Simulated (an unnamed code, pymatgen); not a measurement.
# An unknown phase: cell and symmetry from its lines

A single-phase powder gives the lines below with neutrons of λ = 1.909 Å. It contains Lu, Si and Be.

Simulated with pymatgen: kinematic powder neutron diffraction, constant wavelength, bound coherent scattering lengths of natural elements, Lorentz factor 1/(sin² θ cos θ), nuclear scattering alone; isotropic B of 0.34 Å² (Lu), 0.66 Å² (Si) and 0.91 Å² (Be). Listed are lines of intensity 1 or more between 0° and 80°.

| 2θ (°) | d (Å) | I |
| --- | --- | --- |
| 13.870 | 7.9054 | 15.1 |
| 27.948 | 3.9527 | 2.0 |
| 30.118 | 3.6738 | 2.5 |
| 36.227 | 3.0701 | 1.9 |
| 39.608 | 2.8173 | 23.4 |
| 41.233 | 2.7108 | 51.4 |
| 46.074 | 2.4391 | 100.0 |
| 46.366 | 2.4246 | 66.2 |
| 51.344 | 2.2033 | 31.6 |
| 54.753 | 2.0757 | 21.4 |
| 56.757 | 2.0082 | 60.0 |
| 58.733 | 1.9464 | 1.8 |
| 60.717 | 1.8886 | 53.5 |
| 62.615 | 1.8369 | 1.6 |
| 65.131 | 1.7733 | 43.1 |
| 65.595 | 1.7621 | 1.0 |
| 66.286 | 1.7458 | 24.3 |
| 73.628 | 1.5929 | 34.0 |
| 74.957 | 1.5687 | 15.5 |
| 76.217 | 1.5466 | 58.5 |

**Task.** Index the lines, give the cell and say what the absences tell of the space group.

The lines index on orthorhombic axes, where 1/d² = h²/a² + k²/b² + l²/c². Least squares over the listed lines gives 1/a² = 0.070093, 1/b² = 0.004000 and 1/c² = 0.061989 Å⁻².

| 2θ (°) | 1/d² obs | hkl | 1/d² calc |
| --- | --- | --- | --- |
| 13.870 | 0.01600 | 020 | 0.01600 |
| 27.948 | 0.06401 | 040 | 0.06400 |
| 30.118 | 0.07409 | 110 | 0.07409 |
| 36.227 | 0.10609 | 130 | 0.10610 |
| 39.608 | 0.12599 | 041 | 0.12599 |
| 41.233 | 0.13608 | 111 | 0.13608 |
| 46.074 | 0.16808 | 131 | 0.16808 |
| 46.366 | 0.17010 | 150 | 0.17010 |
| 51.344 | 0.20600 | 061 | 0.20600 |
| 54.753 | 0.23209 | 151 | 0.23209 |
| 56.757 | 0.24796 | 002 | 0.24796 |
| 58.733 | 0.26396 | 022 | 0.26396 |
| 60.717 | 0.28037 | 200 | 0.28037 |
| 62.615 | 0.29637 | 220 | 0.29637 |
| 65.131 | 0.31801 | 081 | 0.31801 |
| 65.595 | 0.32205 | 112 | 0.32205 |
| 66.286 | 0.32809 | 171 | 0.32809 |
| 73.628 | 0.39411 | 190 | 0.39411 |
| 74.957 | 0.40637 | 241 | 0.40636 |
| 76.217 | 0.41805 | 152 | 0.41806 |

Cell: a = 3.7771 Å, b = 15.8109 Å, c = 4.0165 Å; volume 239.9 Å³. The axes may be named in another order, which changes the symbols below.

All indices obey h+k=2n, so the lattice is C-centred (C). Further conditions: h0l: l=2n (conditions on zones mark glide planes, those on rows screw axes). Absences alone leave Cmc2_1, C2cm and Cmcm; intensities must choose among them.

The lines alone don't give the cell's content. In the model, 4 formula units of LuBeSi2 fill the cell, 15.0 Å³ a site, density 6.65 g/cm³.

The pattern was computed from this structure, LuBeSi2, Cmcm (no. 63):

| site | atom | x | y | z |
| --- | --- | --- | --- | --- |
| 4c | Lu | 0 | 0.8963 | 3/4 |
| 4c | Si | 0 | 0.7477 | 1/4 |
| 4c | Si | 0 | 0.5372 | 3/4 |
| 4c | Be | 1/2 | 0.8259 | 1/4 |

A made-up structure: cell and coordinates come from a PBEsol relaxation of a made-up starting structure.

Run times and hardware (LuBeSi2), all on 4 threads of Intel Xeon Platinum 8581C at 2.30GHz (Emerald Rapids), shared host:

| program | run | level | atoms | k-mesh | cutoff | wall time |
| --- | --- | --- | --- | --- | --- | --- |
| pymatgen | neutron powder pattern | – | – | – | – | 0.95 s |
| unnamed code | cell relaxation | PBEsol | 8 | 7×7×7 | 420 eV | 23 s |

[A formula made up here can match a known compound.]
